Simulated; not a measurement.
# RbVS3 (model cell, started as cubic perovskite with V in the octahedra), mode at Γ of 71.3i cm⁻¹, pattern of space group no. 46: energy from the parent against largest atomic shift, fitted and tested on a withheld row

System: RbVS3 (model cell, started as cubic perovskite with V in the octahedra), mode at Γ of 71.3i cm⁻¹, pattern of space group no. 46, 2 Rb, 2 V and 6 S in the cell. Cell as run: a = 6.577, b = 6.577, c = 6.577 Å, angles 119.8, 119.8, 90.3°, 10 atoms. From the study “RbVS3 in I4/mcm, a phase reached by a soft mode: following an unstable mode”.

Method: DFT PBEsol, scalar-relativistic, plane waves, PAW; PAW set soft_1. Settings shared by all rows: cutoff 420 eV. Each path keeps the symmetry of its pattern, so a lower phase may lie along a pattern not tried. The phonon runs are without spin polarisation, although V often carries a moment. The starting cell was built on a prototype and not taken from a measurement, so the phase need not exist.

Results; the value marked ? is withheld:

| largest atomic shift (Å) | energy from the parent (meV/atom) |
| --- | --- |
| 0 | 0.00 |
| 0.04 | -0.18 |
| 0.08 | ? |
| 0.14 | -1.05 |
| 0.22 | -2.39 |
| 0.32 | 2.83 |
| 0.45 | 79.23 |

**Question.** Fit the rows given and predict the energy from the parent at largest atomic shift = 0.08 Å.

**Law.** Measured from the parent, where it is zero, the energy is expanded in even powers of the amplitude, as for a mode whose two signs are alike. In symbols, E = c2 u² + c4 u⁴ + c6 u⁶, with energy from the parent in meV/atom.

**Fit.** Least squares on 5 rows gives c2 = -46.35, c4 = -749.873 and c6 = 14374.9.

| largest atomic shift (Å) | computed | fit | computed − fit |
| --- | --- | --- | --- |
| 0.04 | -0.18 | -0.076 | -0.104 |
| 0.14 | -1.05 | -1.088 | 0.038 |
| 0.22 | -2.39 | -2.370 | -0.020 |
| 0.32 | 2.83 | 2.826 | 0.004 |
| 0.45 | 79.23 | 79.230 | 0.000 |

The quadratic term is negative, so the parent is unstable along this mode; the fit's minimum lies at u = 0.233 Å, 2.43 meV/atom down.

**Prediction.** At largest atomic shift = 0.08 Å the law predicts -0.324 meV/atom. The computed value is -0.55 meV/atom, 0.226 below the prediction. The row lies between fitted rows, so this is an interpolation. The miss is 4.5 times the rms residual of the fit, 0.050.

Wall times in the study that this comes from, which may hold more runs than are used here (PBEsol, RbVS3, cutoff 420 eV), all on 4 threads of Arm Neoverse V1, shared host:

| run | atoms | k-mesh | q-mesh | runs | wall time |
| --- | --- | --- | --- | --- | --- |
| SCF | 5 | 4×4×4 | – | 1 | 1.2 s |
| cell relaxation | 5 | 8×8×8 | – | 2 | 3.8 to 5.4 s each |
| DFPT phonons | 5 | 8×8×8 | – | 1 | 39 s |
| DFPT phonons | 5 | 8×8×8 | 4×4×4 | 1 | 15 min |
| SCF | 10 | 8×8×8 | – | 23 | 4.2 to 27 s each |
| cell relaxation | 10 | 8×8×8 | – | 6 | 21 to 97 s each |
| DFPT phonons | 10 | 8×8×8 | – | 3 | 13 to 16 min each |
| SCF | 20 | 6×6×6 | – | 4 | 23 to 28 s each |
| cell relaxation | 20 | 6×6×6 | – | 1 | 2.5 min |

[Hosts, paths, dates, database ids (printed as entryN), source tags and the programs' standing remarks are cut or masked in the printed files.]
